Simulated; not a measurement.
# I(V) of Au(110) / 4.25 Å vacuum / Au(110), part 2 of 2

How far does the current of Au(110) / 4.25 Å vacuum / Au(110) stay linear?

unnamed code; plane-wave DFT, PBE, PAW files; density and current solved under bias between two reservoirs (Landauer), atoms on ideal sites.

So far. Step 2 (Under bias): The biased cycles converged, and the potential of a lead differs from one period to the next by at most 108 meV, more than the few hundredths of an eV wanted.

## 4. The same junction, with changed settings: output.current_voltage.kmesh = [21, 15]

A repeat with a changed input, to see how far the result depends on it.

This step: plane-wave DFT, PBE, PAW files; density and current solved under bias between two reservoirs (Landauer), atoms on ideal sites; changed: output.current_voltage.kmesh = [21, 15].

input.yaml reads:

```yaml
crystal:
  lattice:
    - [2.8837582304, 0.0, 0.0]
    - [0.0, 4.07825, 0.0]
    - [0.0, 0.0, 64.390131686]
  atoms:
    - { symbol: Au, position: [0.0, 0.0, 0.1087123107] }
    - { symbol: Au, position: [0.5, 0.5, 0.1311051693] }
    - { symbol: Au, position: [0.0, 0.0, 0.1534980279] }
    - { symbol: Au, position: [0.5, 0.5, 0.1758908865] }
    - { symbol: Au, position: [0.0, 0.0, 0.1982837451] }
    - { symbol: Au, position: [0.5, 0.5, 0.2206766038] }
    - { symbol: Au, position: [0.0, 0.0, 0.2430694624] }
    - { symbol: Au, position: [0.5, 0.5, 0.265462321] }
    - { symbol: Au, position: [0.0, 0.0, 0.2878551796] }
    - { symbol: Au, position: [0.5, 0.5, 0.3102480382] }
    - { symbol: Au, position: [0.0, 0.0, 0.3326408968] }
    - { symbol: Au, position: [0.5, 0.5, 0.3550337555] }
    - { symbol: Au, position: [0.0, 0.0, 0.3774266141] }
    - { symbol: Au, position: [0.5, 0.5, 0.3998194727] }
    - { symbol: Au, position: [0.0, 0.0, 0.4222123313] }
    - { symbol: Au, position: [0.5, 0.5, 0.4446051899] }
    - { symbol: Au, position: [0.0, 0.0, 0.4669980485] }
    - { symbol: Au, position: [0.0, 0.0, 0.5330019515] }
    - { symbol: Au, position: [0.5, 0.5, 0.5553948101] }
    - { symbol: Au, position: [0.0, 0.0, 0.5777876687] }
    - { symbol: Au, position: [0.5, 0.5, 0.6001805273] }
    - { symbol: Au, position: [0.0, 0.0, 0.6225733859] }
    - { symbol: Au, position: [0.5, 0.5, 0.6449662445] }
    - { symbol: Au, position: [0.0, 0.0, 0.6673591032] }
    - { symbol: Au, position: [0.5, 0.5, 0.6897519618] }
    - { symbol: Au, position: [0.0, 0.0, 0.7121448204] }
    - { symbol: Au, position: [0.5, 0.5, 0.734537679] }
    - { symbol: Au, position: [0.0, 0.0, 0.7569305376] }
    - { symbol: Au, position: [0.5, 0.5, 0.7793233962] }
    - { symbol: Au, position: [0.0, 0.0, 0.8017162549] }
    - { symbol: Au, position: [0.5, 0.5, 0.8241091135] }
    - { symbol: Au, position: [0.0, 0.0, 0.8465019721] }
    - { symbol: Au, position: [0.5, 0.5, 0.8688948307] }
    - { symbol: Au, position: [0.0, 0.0, 0.8912876893] }
kpoints:
  mp_grid: { grid: [7, 5, 1] }
hamiltonian:
  xc: pbe
scf:
  occupations: { method: fermi_dirac, width: 0.1 }
  max_iter: 80
output:
  current_voltage:
    leads: [[7, 9], [24, 26]]
    bias: [0.3, 0.6, 1.0, 1.5, 2.0]
    kmesh: [21, 15]
    de: 0.036
    electrode_ends: [16, 17]
  write_potential: true
  write_density: true
  volumetric_format: npy
```

Started as:

```console
$ dft run input.yaml --threads 4 --pin off --max-ram 15360MiB --backend cpu --events-out ev --progress --plain --runs-dir out
```

Numbers of over 12 decimals in the logs are rounded to 6 here.

The program printed:

```text
[...]
Crystal: 34 atoms, lattice volume = 757.272 Å³
Basis set: ecut = 420 eV, 14799 PW (Γ)
Bands: 388, of which v1, the nominal top of the filled ones, is band 323 counted from 1 (322 counted from 0)
Symmetry: 8 space group operations
[...]
k-points: 12 of 35
[...]
SCF iter   1: F=—  HF=-447074.184044 eV  |F-HF|=—  |Δ(HF+E_count)|=         —  Δρ=4.05e-3  dr2=8.92e0  ethr=1.77e-3  ⟨swp⟩=6.0  Hψ=17235  notcnv=0  defer=327
[...]
SCF iter   8: F=-447074.019744 eV  HF=-447074.019744 eV  |F-HF|=2.10e-9  |Δ(HF+E_count)|=   4.39e-8  Δρ=1.26e-6  dr2=2.25e-8  ethr=1.55e-11  ⟨swp⟩=14.2  Hψ=22470  notcnv=0
SCF 1 converged in 8 iterations: F = -447074.019744 eV  dr2 = 2.25e-8
[...]
bias +0 V, iteration  1: dr2 1.68e-1 eV, mean Fermi level 14.6044 eV
bias +0 V, iteration  2: dr2 1.22e-2 eV, mean Fermi level 14.6028 eV
bias +0 V, iteration  3: dr2 4.79e-4 eV, mean Fermi level 14.6051 eV
bias +0 V, iteration  4: dr2 9.86e-6 eV, mean Fermi level 14.6051 eV
bias +0 V, iteration  5: dr2 1.37e-6 eV, mean Fermi level 14.6052 eV
bias +0 V, iteration  6: dr2 8.68e-8 eV, mean Fermi level 14.6053 eV
bias +0.3 V, iteration  1: dr2 1.85e1 eV, mean Fermi level 14.6056 eV
bias +0.3 V, iteration  2: dr2 1.82e0 eV, mean Fermi level 14.6035 eV
bias +0.3 V, iteration  3: dr2 9.10e-2 eV, mean Fermi level 14.6059 eV
bias +0.3 V, iteration  4: dr2 1.20e-3 eV, mean Fermi level 14.6055 eV
bias +0.3 V, iteration  5: dr2 1.32e-5 eV, mean Fermi level 14.6055 eV
bias +0.3 V, iteration  6: dr2 4.27e-6 eV, mean Fermi level 14.6056 eV
bias +0.3 V, iteration  7: dr2 6.16e-7 eV, mean Fermi level 14.6056 eV
bias +0.3 V, iteration  8: dr2 2.51e-8 eV, mean Fermi level 14.6056 eV
bias +0.6 V, iteration  1: dr2 4.28e-3 eV, mean Fermi level 14.6057 eV
bias +0.6 V, iteration  2: dr2 5.74e-4 eV, mean Fermi level 14.6051 eV
bias +0.6 V, iteration  3: dr2 6.61e-5 eV, mean Fermi level 14.6052 eV
bias +0.6 V, iteration  4: dr2 1.95e-6 eV, mean Fermi level 14.6051 eV
bias +0.6 V, iteration  5: dr2 6.41e-7 eV, mean Fermi level 14.6051 eV
bias +0.6 V, iteration  6: dr2 8.54e-9 eV, mean Fermi level 14.6051 eV
bias +1 V, iteration  1: dr2 4.87e-3 eV, mean Fermi level 14.6036 eV
bias +1 V, iteration  2: dr2 9.15e-4 eV, mean Fermi level 14.6026 eV
bias +1 V, iteration  3: dr2 5.66e-5 eV, mean Fermi level 14.6025 eV
bias +1 V, iteration  4: dr2 1.31e-5 eV, mean Fermi level 14.6026 eV
bias +1 V, iteration  5: dr2 3.90e-7 eV, mean Fermi level 14.6024 eV
bias +1 V, iteration  6: dr2 9.00e-8 eV, mean Fermi level 14.6024 eV
bias +1.5 V, iteration  1: dr2 1.64e-2 eV, mean Fermi level 14.6000 eV
bias +1.5 V, iteration  2: dr2 6.51e-4 eV, mean Fermi level 14.5984 eV
bias +1.5 V, iteration  3: dr2 1.14e-4 eV, mean Fermi level 14.5985 eV
bias +1.5 V, iteration  4: dr2 9.10e-6 eV, mean Fermi level 14.5983 eV
bias +1.5 V, iteration  5: dr2 3.72e-7 eV, mean Fermi level 14.5982 eV
bias +1.5 V, iteration  6: dr2 3.25e-8 eV, mean Fermi level 14.5982 eV
bias +2 V, iteration  1: dr2 1.54e-2 eV, mean Fermi level 14.5955 eV
bias +2 V, iteration  2: dr2 1.63e-3 eV, mean Fermi level 14.5931 eV
bias +2 V, iteration  3: dr2 2.71e-4 eV, mean Fermi level 14.5932 eV
bias +2 V, iteration  4: dr2 7.24e-5 eV, mean Fermi level 14.5928 eV
bias +2 V, iteration  5: dr2 7.00e-6 eV, mean Fermi level 14.5927 eV
bias +2 V, iteration  6: dr2 2.80e-7 eV, mean Fermi level 14.5927 eV
bias +2 V, iteration  7: dr2 4.06e-8 eV, mean Fermi level 14.5927 eV
transmission: 284 of 2816 steps passed
transmission: 564 of 2816 steps passed
[...]
transmission: 3168 of 3168 steps passed
[...]
SCF converged after 8 iterations
Free energy (F): -447074.019744 eV
[...]
Internal energy: -447073.742498 eV  (E = F + TS)
E sigma→0 (E₀):  -447073.881121 eV
Entropy (-TS):   -0.277245 eV (-8.154 meV/atom)
Fermi energy:    14.587959 eV
[...]
--- Band table (eV; the first three rows and the last of 12) ---
  k-point 0: bands = [... 319 lower, 13.0082, 13.1395, 13.3093, 13.7845, 13.9732, 14.5287, 14.7313, 15.3938, ... 61 higher]
  k-point 1: bands = [... 319 lower, 12.8919, 13.0653, 13.2173, 13.6633, 13.6897, 13.7978, 13.9716, 14.3509, ... 61 higher]
  k-point 2: bands = [... 319 lower, 12.7569, 12.8133, 12.8417, 12.8445, 12.8446, 12.8469, 12.8479, 12.8917, ... 61 higher]
  k-point 11: bands = [... 319 lower, 15.5243, 15.9573, 15.9772, 16.0801, 16.1237, 16.6181, 16.6457, 16.6724, ... 61 higher]
--- Current–voltage curve ---
[...]
electrodes : end at 30.07 and 34.32 Å
  density    : 410 bands, filled at a thermal energy of 1.000e-1 eV; current at 300 K
[...]
+0      0.0000e0                   -             0.0000e0        0.0000e0     +0.000            0.00e0           91.1   6
      +0.3     4.1654e-6                   -            4.1682e-6      3.0783e-10     +0.264           7.25e-3           93.3   8
[...]
+1     1.3644e-5                   -            1.3642e-5       2.4626e-9     +0.892           2.49e-2           97.9   6
      +1.5     1.9419e-5                   -            1.9422e-5       3.7667e-9     +1.343           3.55e-2          102.6   6
[...]
At 0 V the conductance is 1.4110e-5 S, 1.1998e14 S/m².
```

Wall time 50 min (4 threads of Arm Neoverse V2, shared host); peak memory 8.2 GiB.

This step gave:

```yaml
conductance_at_0_v_per_cell: 0.1821 G₀
current_at_0p3_v: 4.17e-6 A
current_at_0p6_v: 8.33e-6 A
current_at_1p5_v: 1.94e-5 A
current_at_2_v: 2.44e-5 A
i_v_at_the_lowest_positive_bias_per_cell: 0.1792 G₀
```

Cell area 11.761 Å². Current through one cell, I against bias:

```
bias (V)  current through one cell, I (μA)
   0.000                                 0
   0.300                              4.17
   0.600                              8.33
   1.000                              13.6
   1.500                              19.4
   2.000                              24.4
```

Curves for up to five of the biases; the window between the two Fermi levels is ±V/2. The transmission per spin, zone mean by energy, zero at the mean Fermi level; read off at these points:

```
energy (eV)    0 V  0.3 V  0.6 V   1.5 V    2 V
      -1.20      -      -      -       -  0.178
      -1.10      -      -      -       -  0.183
      -1.00      -      -      -  0.0942  0.145
      -0.90      -      -      -   0.117  0.114
      -0.80      -      -      -   0.129  0.111
      -0.70      -      -      -   0.133  0.121
      -0.60      -      -      -   0.137  0.126
      -0.50      -      -  0.149   0.141  0.134
      -0.40      -  0.164  0.162   0.146  0.140
      -0.30      -  0.167  0.167   0.153  0.143
      -0.25  0.170  0.165  0.168   0.156  0.147
      -0.20  0.168  0.164  0.172   0.159  0.150
      -0.14  0.175  0.172  0.173   0.162  0.153
      -0.10  0.173  0.172  0.174   0.163  0.155
       0.00  0.179  0.184  0.186   0.170  0.158
       0.04  0.186  0.182  0.185   0.173  0.161
       0.10  0.191  0.188  0.183   0.176  0.162
       0.20  0.193  0.190  0.194   0.179  0.167
       0.30      -  0.197  0.194   0.179  0.173
       0.40      -  0.209  0.202   0.188  0.178
       0.50      -      -  0.209   0.184  0.175
       0.60      -      -      -   0.195  0.184
       0.70      -      -      -   0.196  0.186
       0.80      -      -      -   0.199  0.195
       0.90      -      -      -   0.209  0.198
       1.00      -      -      -   0.214  0.198
       1.10      -      -      -       -  0.197
       1.20      -      -      -       -  0.205
```

Open channels of the leads at 0 V, zone mean against energy, zero at the Fermi level:

```
energy (eV)  channels left  channels right
     -0.288           1.36            1.36
     -0.252           1.36            1.36
     -0.216           1.34            1.34
     -0.180           1.34            1.34
     -0.144           1.37            1.37
     -0.108           1.36            1.36
     -0.072           1.37            1.37
     -0.036           1.38            1.38
      0.000           1.42            1.42
      0.036           1.46            1.46
      0.072           1.45            1.45
      0.108           1.44            1.44
      0.144           1.43            1.43
      0.180           1.43            1.43
      0.216           1.42            1.42
      0.252           1.43            1.43
      0.288           1.43            1.43
```

The Hartree potential energy less that at 0 V, planar mean by z:

```
z (Å)  0.3 V (eV)  0.6 V (eV)  1 V (eV)  1.5 V (eV)  2 V (eV)
  0.0    -0.00337    -0.00597   -0.0097     -0.0145   -0.0152
  2.5      0.0622       0.126     0.209       0.313     0.421
  5.0       0.126       0.254     0.423       0.631     0.845
  7.5       0.147       0.294     0.489       0.731     0.973
 10.0       0.146       0.292     0.486       0.725     0.966
 12.5       0.143       0.286     0.476       0.712     0.949
 15.0       0.138       0.278     0.462       0.691     0.922
 17.5       0.136       0.272     0.454       0.679     0.905
 20.0       0.135       0.271     0.451       0.676     0.900
 22.5       0.133       0.268     0.447       0.670     0.890
 25.0       0.131       0.266     0.446       0.667     0.882
 27.5       0.130       0.265     0.443       0.661     0.871
 30.0       0.127       0.262     0.438       0.651     0.859
 32.5     -0.0329     -0.0636   -0.0888     -0.0757   -0.0443
 35.0      -0.118      -0.244    -0.402      -0.589    -0.773
 37.5      -0.126      -0.258    -0.429      -0.638    -0.846
 40.0      -0.131      -0.266    -0.446      -0.672    -0.899
 42.5      -0.131      -0.265    -0.445      -0.674    -0.905
 45.0      -0.133      -0.268    -0.451      -0.682    -0.917
 47.5      -0.137      -0.276    -0.464      -0.703    -0.945
 50.0      -0.141      -0.284    -0.477      -0.721    -0.968
 52.5      -0.145      -0.291    -0.487      -0.735    -0.985
 55.0      -0.146      -0.293    -0.492      -0.741    -0.994
 57.5      -0.147      -0.295    -0.494      -0.746     -1.00
 60.0      -0.117      -0.235    -0.389      -0.584    -0.776
 62.5     -0.0531      -0.106    -0.175      -0.262    -0.345
```

With the changed settings the conductance at 0 V moves by 0.31 % from the earlier run's 1.2e14 S/m².

## 5. Results

| Property | Result |
| --- | --- |
| conductance at 0 V | 1.2e14 S/m² |
| current density at 0.3 V | 3.53e13 A/m² |
| current density at 0.6 V | 7.04e13 A/m² |
| current density at 1 V | 1.15e14 A/m² |
| current density at 1.5 V | 1.66e14 A/m² |
| current density at 2 V | 2.07e14 A/m² |
| voltage drop at 2 V | 1.79 V |

**Reading.** The junction passes 2.1e14 A/m² at 2 V and has a conductance of 1.2e14 S/m² at 0 V. With 0.18 G0 per surface cell the junction lies between tunnelling and contact. 89.7 % of the bias falls between the cuts in the two leads at 2 V, the rest at the reservoirs. I/V changes by a factor of 0.88 from 0.3 to 2 V: the curve is close to ohmic. It stays within a tenth of its first value up to 1.5 V. At such a bias the atoms are still frozen at their places and the functional is that of the ground state; both are approximations. The leads' potential fails to repeat by up to 108 meV, more than the few hundredths of an eV wanted. On every other k-point the current differs by up to 4.0 % (at 1.5 V), a sign, though no proof, that the mesh serves. Spin-orbit coupling is left out, which matters for Au.

[Logs are printed without paths, hosts, clocks, repeated set-up lines and the standing remarks that a program may print on its own settings, such as how far it seeks lower states.]

[Hosts, paths, dates, database ids (printed as entryN), source tags and the programs' standing remarks are cut or masked in the printed files.]
